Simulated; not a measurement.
# Stack of 1T-MgBr2 under Ga2Se2, shifted by a third of the diagonal in a perpendicular field, part 3 of 3

What dipole does a perpendicular field induce in the stack of 1T-MgBr2 under Ga2Se2, shifted by a third of the diagonal, and does the gap follow? A positive field points along +c.

Plane-wave DFT, PBE-D3(BJ), built-in PAW.

So far, gap along the path (eV): step 3 (atoms held, field 0) 1.91; step 5 (field -0.05 V/Å) 1.91; step 6 (field 0.1 V/Å) 1.91; step 7 (field 0.2 V/Å) 1.90; step 8 (field 0.3 V/Å) 1.90.

**9. Response, atoms held**

This step: plane-wave DFT, PBE-D3(BJ), built-in PAW; response to a field along the normal, atoms held.

The dipoles give the slope, and the difference of two potentials shows where the field is screened.

Numbers from this step:

```
equivalent conductor thickness p/(ε₀AE) : 11.14 Å
distance between the outer atoms        : 11.10 Å
```

Dipole of the cell against applied field:

```csv
applied field (V/Å),dipole of the cell (e·Å)
-0.050,-0.0444
0.000,-0.00620
0.050,0.0320
0.100,0.0703
0.200,0.147
0.300,0.223
```

Local field over the applied field, running mean. From the potentials at -0.05 and 0.05 V/Å; running mean over 2.5 Å. The local field over applied field by z:

```
z (Å)  local field over applied field
  4.5                           0.999
  5.0                           0.998
  5.5                           0.993
  6.0                           0.976
  6.5                           0.932
  7.0                           0.835
  7.5                           0.684
  8.0                           0.514
  8.5                           0.353
  9.0                           0.249
  9.5                           0.221
 10.0                           0.228
 10.5                           0.229
 11.0                           0.229
 11.5                           0.220
 12.0                           0.233
 12.5                           0.299
 13.0                           0.385
 13.5                           0.428
 14.0                           0.411
 14.5                           0.331
 15.0                           0.212
 15.5                           0.116
 16.0                          0.0769
 16.5                          0.0706
 17.0                          0.0842
 17.5                           0.108
 18.0                           0.105
 18.5                          0.0801
 19.0                          0.0701
 19.5                          0.0791
 20.0                           0.128
 20.5                           0.249
 21.0                           0.419
 21.5                           0.598
 22.0                           0.764
 22.5                           0.887
 23.0                           0.954
 23.5                           0.983
 24.0                           0.994
 24.5                           0.998
 25.0                           0.999
```

Electrons, planar mean, per unit field. Induced electron density against z:

z (Å), induced electron density (e/Å³ per V/Å) and a bar from the least value:
```
      4.5    0.00000 ##############
      5.0    0.00001 ##############
      5.5    0.00003 ##############
      6.0    0.00010 ###############
      6.5    0.00032 ################
      7.0    0.00091 ##################
      7.5    0.00225 ########################
      8.0    0.00367 ##############################
      8.5    0.00211 #######################
      9.0    0.00064 #################
      9.5   -0.00065 ############
     10.0   -0.00227 #####
     10.5   -0.00012 ##############
     11.0    0.00216 ########################
     11.5    0.00092 ##################
     12.0   -0.00053 ############
     12.5   -0.00178 #######
     13.0   -0.00290 ##
     13.5   -0.00078 ###########
     14.0    0.00192 #######################
     14.5    0.00289 ###########################
     15.0    0.00145 #####################
     15.5    0.00061 #################
     16.0   -0.00015 ##############
     16.5   -0.00124 #########
     17.0    0.00015 ###############
     17.5    0.00042 ################
     18.0   -0.00056 ############
     18.5    0.00016 ###############
     19.0    0.00116 ###################
     19.5   -0.00006 ##############
     20.0   -0.00075 ###########
     20.5   -0.00156 ########
     21.0   -0.00337 
     21.5   -0.00284 ##
     22.0   -0.00142 ########
     22.5   -0.00059 ############
     23.0   -0.00022 #############
     23.5   -0.00008 ##############
     24.0   -0.00003 ##############
     24.5   -0.00001 ##############
     25.0    0.00000 ##############
```

The smaller of the gaps on the path and on the k-mesh, counted as 0 under 0.03 eV. Gap against applied field:

| applied field (V/Å) | gap (eV) |
| --- | --- |
| -0.050 | 1.91 |
| 0.000 | 1.91 |
| 0.050 | 1.91 |
| 0.100 | 1.91 |
| 0.200 | 1.90 |
| 0.300 | 1.90 |

By hand: between -0.05 and 0.05 V/Å the dipole changes by 0.07647 e·Å, a slope of 0.7647 e·Å²/V. A perfect conductor of thickness t has p = ε₀AEt, so t = 180.95 × 0.7647 / 12.422 = 11.14 Å (e/ε₀ = 180.95 V·Å, A in Å²).

The induced dipole is that of a conductor 11.14 Å thick.

**10. Varying the input**

This step: plane-wave DFT, PBE-D3(BJ), built-in PAW.

A run with a changed input: it repeats the earlier run at 0.05 V/Å with scf.initial_density.chi_scale to 0.3 and scf.mixing.preconditioner to none.

File input.yaml:

```yaml
crystal:
  lattice:
    - [3.7872973403, 0.0, 0.0]
    - [-1.8936486701, 3.2798957084, 0.0]
    - [0.0, 0.0, 29.102528834]
  atoms:
    - { symbol: Br, position: [0.6666666667, 0.3333333333, 0.3092514761] }
    - { symbol: Mg, position: [0.0, 0.0, 0.3617810361] }
    - { symbol: Br, position: [0.3333333333, 0.6666666667, 0.4141342179] }
    - { symbol: Se, position: [0.6666666667, 0.3333333333, 0.5261693661] }
    - { symbol: Ga, position: [0.3333333333, 0.6666666667, 0.5664061478] }
    - { symbol: Ga, position: [0.3333333333, 0.6666666667, 0.6504333624] }
    - { symbol: Se, position: [0.6666666667, 0.3333333333, 0.6907485239] }
kpoints:
  mp_grid: { grid: [12, 12, 1] }
  band_path:
    path: [[0, 0, 0], [0.5, 0, 0], [0.33333333, 0.33333333, 0], [0, 0, 0]]
    npoints: 16
hamiltonian:
  xc: pbe
  dispersion: d3bj
scf:
  occupations: { method: fermi_dirac, width: 0.02585 }
  convergence: { dr2_threshold: 1.0e-10 }
  initial_density: { chi_scale: 0.3 }
  mixing: { preconditioner: none }
efield:
  axis: 3
  dipole_correction: true
  ramp_position: 0.97
  ramp_width: 0.06
  amplitude: 0.05
output:
  write_potential: true
  write_density: true
  volumetric_format: npy
```

Run with:

```
dft run input.yaml --threads 4 --pin off --max-ram 6144MiB --backend cpu --events-out ev --progress --plain --runs-dir out
```

Numbers of over 12 decimals in the logs are rounded to 6 here.

Output:

```text
[...]
Crystal: 7 atoms, lattice volume = 361.510 Å³
Basis set: ecut = 420 eV, 7069 PW (Γ)
Bands: 50, of which v1, the nominal top of the filled ones, is band 41 counted from 1 (40 counted from 0)
Symmetry: 6 space group operations
[...]
k-points: 19 of 144 (time reversal used)
[...]
SCF iter   1: F=—  HF=-26046.750332 eV  |F-HF|=—  |Δ(HF+E_count)|=         —  Δρ=1.17e-1  dr2=2.18e2  ethr=3.10e-3  p=0.003 e·Å  D=1.55e-3 V/Å  ΔV_dip=-0.05 eV  dr2_dipole=3.13e-4  V_vac-E_F(+/−)=11.03/9.74 eV  ⟨swp⟩=11.9  Hψ=5139  notcnv=0
[...]
SCF iter  22: F=-26002.888645 eV  HF=-26002.888645 eV  |F-HF|=2.07e-10  |Δ(HF+E_count)|=  2.07e-10  Δρ=1.62e-7  dr2=5.73e-11  ethr=1.00e-12  p=0.032 e·Å  D=1.60e-2 V/Å  ΔV_dip=-0.47 eV  dr2_dipole=2.95e-12  V_vac-E_F(+/−)=5.10/4.22 eV  ⟨swp⟩=22.1  Hψ=5533  notcnv=0
SCF 1 converged in 22 iterations: F = -26002.888645 eV  dr2 = 5.73e-11
[...]
SCF converged after 22 iterations
Stability not checked: this state was not tested for a lower state beside it, because the mixer in use, unlike msr1, does not test its closes by its own steps (another_mixer; see scf.mixing.algorithm and scf.lower_state_search)
Free energy (F): -26002.888645 eV
[...]
Internal energy: -26002.888645 eV  (E = F + TS)
E sigma→0 (E₀):  -26002.888645 eV
Fermi energy:    0.855000 eV
Dipole field:    D = 0.016036 V/Å  (p = 0.032037 e·Å, saw-weighted, corrected)
Work function:   not extracted (applied field tilts the vacuum); planar V_es + V_field profile in the machine report
[...]
--- Band table (eV; the first three rows and the last of 19) ---
  k-point 0: bands = [... 37 lower, -0.7989, -0.6630, -0.6630, -0.2106, 1.7775, 2.7209, 3.2611, 4.2980, ... 5 higher]
  k-point 1: bands = [... 37 lower, -1.1724, -0.9152, -0.7657, -0.1426, 2.2506, 3.1524, 3.5074, 4.2335, ... 5 higher]
  k-point 2: bands = [... 37 lower, -1.8284, -1.2016, -1.0218, -0.1576, 2.8378, 3.1353, 4.0185, 4.5166, ... 5 higher]
  k-point 18: bands = [... 37 lower, -2.6456, -2.2497, -1.7015, -1.5735, 2.3923, 3.1554, 4.4439, 4.4642, ... 5 higher]
```

The job ended after 48 s (4 threads of Arm Neoverse V1, shared host; peak memory 0.96 GiB).

Numbers from this step:

| Item | Value |
| --- | --- |
| gap on the k-mesh | 1.911 eV |
| dipole along the normal | 0.03204 e·Å |
| gap along the path | 1.909 eV |
| smallest direct gap along the path | 1.988 eV |
| gap, the smaller of path and mesh | 1.909 eV |

The electronic bands at the labelled points (eV, zero at the Fermi level of the run, which the smearing sets inside the gap):

```
  point  band 38  band 39  band 40  band 41  band 42  band 43  band 44  band 45
      Γ    -1.65    -1.52    -1.52    -1.07     0.92     1.87     2.41     3.44
halfway    -2.87    -2.39    -2.18    -1.20     1.75     1.98     3.46     3.99
      M    -2.94    -2.72    -2.70    -2.34     1.17     1.30     2.81     3.34
halfway    -3.38    -3.29    -2.53    -2.35     1.82     1.93     3.23     3.65
      K    -3.50    -3.10    -2.56    -2.43     1.54     2.30     3.59     3.61
halfway    -3.09    -2.81    -2.77    -1.27     2.41     2.46     3.33     3.83
      Γ    -1.65    -1.52    -1.52    -1.07     0.92     1.87     2.41     3.44
```

```
                               quantity  this run  earlier run  difference
          dipole along the normal (e·Å)   0.03204      0.03204      5.4e-7
                gap along the path (eV)     1.909        1.909           0
smallest direct gap along the path (eV)     1.988        1.988           0
                 gap on the k-mesh (eV)     1.911        1.911     -5.3e-7
```

Nothing in the table moves by 0.01 in its unit (for the dipole 0.5 % and 5e-5 e·Å). The run took 22 SCF cycles against 14.

On this path the gap is indirect, 1.91 eV, with the valence top between K and Γ and the conduction bottom at Γ. The least direct gap is 1.99 eV.

**11. The same run with other settings: efield.ramp_width = 0.04 and efield.amplitude = -0.3**

Another changed input: it repeats the earlier run at 0.05 V/Å with efield.ramp_width from 0.06 to 0.04 and efield.amplitude from 0.05 to -0.3.

input.yaml: that of step 10 with these lines changed.

```diff
@@ -24,4 +24,2 @@
   convergence: { dr2_threshold: 1.0e-10 }
-  initial_density: { chi_scale: 0.3 }
-  mixing: { preconditioner: none }
 efield:
@@ -30,4 +28,4 @@
   ramp_position: 0.97
-  ramp_width: 0.06
-  amplitude: 0.05
+  ramp_width: 0.04
+  amplitude: -0.3
 output:
```

Output:

```text
[...]
Crystal: 7 atoms, lattice volume = 361.510 Å³
Basis set: ecut = 420 eV, 7069 PW (Γ)
Bands: 50, of which v1, the nominal top of the filled ones, is band 41 counted from 1 (40 counted from 0)
Symmetry: 6 space group operations
[...]
k-points: 19 of 144 (time reversal used)
[...]
SCF iter  14: F=-26002.924286 eV  HF=-26002.924286 eV  |F-HF|=6.91e-11  |Δ(HF+E_count)|=  4.37e-11  Δρ=8.22e-8  dr2=8.40e-11  ethr=1.00e-12  p=-0.236 e·Å  D=-1.18e-1 V/Å  ΔV_dip=3.44 eV  dr2_dipole=2.30e-11  V_vac-E_F(+/−)=2.62/7.40 eV  ⟨swp⟩=12.5  Hψ=3535  notcnv=0
SCF 1 converged in 14 iterations: F = -26002.924286 eV  dr2 = 8.40e-11
[...]
SCF converged after 14 iterations
Free energy (F): -26002.924286 eV
[...]
Internal energy: -26002.924286 eV  (E = F + TS)
E sigma→0 (E₀):  -26002.924286 eV
Fermi energy:    0.510738 eV
Dipole field:    D = -0.118044 V/Å  (p = -0.235831 e·Å, saw-weighted, corrected)
Work function:   not extracted (applied field tilts the vacuum); planar V_es + V_field profile in the machine report
[...]
--- Band table (eV; the first three rows and the last of 19) ---
  k-point 0: bands = [... 37 lower, -1.1566, -1.0112, -1.0112, -0.5520, 1.4314, 2.3731, 3.5121, 3.9440, ... 5 higher]
  k-point 1: bands = [... 37 lower, -1.4822, -1.2724, -1.1136, -0.4839, 1.8992, 2.8056, 3.7128, 3.8883, ... 5 higher]
  k-point 2: bands = [... 37 lower, -1.6961, -1.5564, -1.3683, -0.5011, 2.4760, 2.7856, 4.0627, 4.2660, ... 5 higher]
  k-point 18: bands = [... 37 lower, -2.5112, -2.3138, -2.0166, -1.8935, 2.0417, 2.8027, 4.0976, 4.5748, ... 5 higher]
```

Wall time 30 s (4 threads); peak memory 0.96 GiB.

This step gave:

```yaml
gap_on_the_k_mesh: 1.908 eV
dipole_along_the_normal: -0.2358 e·Å
gap_along_the_path: 1.904 eV
smallest_direct_gap_along_the_path: 1.983 eV
gap_the_smaller_of_path_and_mesh: 1.904 eV
```

The electronic bands at the labelled points (eV, zero at the Fermi level of the run, which the smearing sets inside the gap):

```csv
point,band 38,band 39,band 40,band 41,band 42,band 43,band 44,band 45
Γ,-1.67,-1.52,-1.52,-1.06,0.92,1.86,3.00,3.43
halfway,-2.42,-2.33,-2.18,-1.20,1.73,1.97,3.91,3.97
M,-2.72,-2.70,-2.55,-2.34,1.17,1.29,3.28,3.36
halfway,-2.94,-2.78,-2.51,-2.34,1.82,1.92,3.41,4.01
K,-3.02,-2.82,-2.53,-2.40,1.53,2.29,3.59,4.06
halfway,-2.80,-2.70,-2.44,-1.28,2.39,2.45,3.31,4.34
Γ,-1.67,-1.52,-1.52,-1.06,0.92,1.86,3.00,3.43
```

| quantity | this run | earlier run | difference |
| --- | --- | --- | --- |
| dipole along the normal (e·Å) | -0.2358 | 0.03204 | -0.27 |
| gap along the path (eV) | 1.904 | 1.909 | -0.0044 |
| smallest direct gap along the path (eV) | 1.983 | 1.988 | -0.0047 |
| gap on the k-mesh (eV) | 1.908 | 1.911 | -0.0035 |

The applied field differs, and the slope found earlier predicts a dipole of -0.236 e·Å; this run gives -0.236 e·Å, in line with it.

**12. Summary of results**

| Item | Value |
| --- | --- |
| gap without field | 1.91 eV |
| ionisation energy, upper face | 5.75 eV |
| electron affinity, upper face | 3.84 eV |
| step between the vacuum levels | 0.0902 eV |
| equivalent conductor thickness, atoms held | 11.1 Å |

**Reading.** The induced dipole equals that of a perfect conductor 11.14 Å thick, while the outer atoms lie 11.10 Å apart; an out-of-plane ε follows only once a thickness t is chosen, by 1 − 1/ε = 11.14 Å / t. The two faces differ: the vacuum level above lies 0.09 eV higher than the one below. The gap goes from 1.91 eV to 1.90 eV at 0.3 V/Å. Semilocal functionals give gaps that are too small, and excitons are not included. Spin-orbit coupling is left out.

[Logs are printed without paths, hosts, clocks, repeated set-up lines and the standing remarks that a program may print on its own settings, such as how far it seeks lower states.]

[Hosts, paths, dates, database ids (printed as entryN), source tags and the programs' standing remarks are cut or masked in the printed files.]

[Maps of the electrostatic potential energy from the program leave out the sawtooth potential of an applied field or a dipole correction, so their vacuum need not be flat; planar profiles and work functions include it.]
